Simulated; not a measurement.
# Potential energy on cooling a melt of Ba6Si9B20O54 (178 atoms)

Calculated with an electronic-structure code: Kohn-Sham DFT, r2SCAN, PAW (set soft_2), plane waves; cutoff 500 eV, Γ point, fermi-dirac smearing of 0.181 eV. A melt made by DFT dynamics from a random start is cooled at fixed volume, with the thermostat ramped from 2100 to 300 K at 2857 K/ps; the atoms lag behind it. The run is cut into twelve blocks of equal length; the table gives means over the six coldest, with energies counted from the coldest.

| mean temperature (K) | potential energy (meV/atom) |
| --- | --- |
| 679 | 0 |
| 860 | ? |
| 954 | 43.81 |
| 1094 | 67.21 |
| 1258 | 85.38 |
| 1348 | 106.6 |

**Question.** Fit a straight line to the rows given and interpolate to the withheld row.

**Working.**

For a solid that vibrates harmonically, the potential energy per atom rises as (3/2) k_B T, a line in u = T with slope 0.1293 meV/K.

| u = T (K) | v (meV/atom) |
| --- | --- |
| 678.617 | 0 |
| 953.638 | 43.8107 |
| 1093.76 | 67.2136 |
| 1257.78 | 85.3803 |
| 1348.18 | 106.558 |

With n = 5: mean u = 1066.39, mean v = 60.5924, Σ(u − ū)² = 279862.94, Σ(u − ū)(v − v̄) = 43265.97. Slope b = 43265.97 / 279862.94 = 0.15460; intercept a = v̄ − b ū = -104.27.

At T = 860.3 K, v = a + b u.

Prediction at 860: 28.74 meV/atom. The run gave 21.78 meV/atom, so the fit is high by 7.0 meV/atom (32 % of the value).

The slope, 0.155 meV/K, is 1.2 times the harmonic value, close to that of a harmonic solid. Over the five hottest of the twelve blocks the slope is 0.240 meV/K, larger, as in a liquid whose structure still changes with temperature. Among the rows given, the largest miss of the fit is at 1258, by 4.8 meV/atom (4.5 % of the range of the table).

Limits: At this rate the structure lags behind the temperature, and block means over so few atoms scatter. Classical nuclei: no zero-point motion.

Wall times in the study that this comes from, which may hold more runs than are used here (Ba6Si9B20O54, 178 atoms, k-mesh 1×1×1), all on 1 × NVIDIA GB200 (shared by up to 2 runs) with 32 threads of Arm Neoverse V2, shared host:

| run | level | cutoff | wall time |
| --- | --- | --- | --- |
| SCF | r2SCAN | 500 eV | 2.8 s |
| dynamics of 140 steps | r2SCAN | 500 eV | 4.8 min |
| dynamics of 130 steps | r2SCAN | 500 eV | 4.1 min |
| dynamics of 420 steps | r2SCAN | 500 eV | 11 min |
| dynamics of 330 steps | r2SCAN | 500 eV | 5.9 min |
| cell relaxation | r2SCAN | 500 eV | 2.5 min |
| SCF and DOS | r2SCAN | 500 eV | 6.8 s |
| SCF and DOS | HSE06 | 420 eV | 44 s |

[Hosts, paths, dates, database ids (printed as entryN), source tags and the programs' standing remarks are cut or masked in the printed files.]
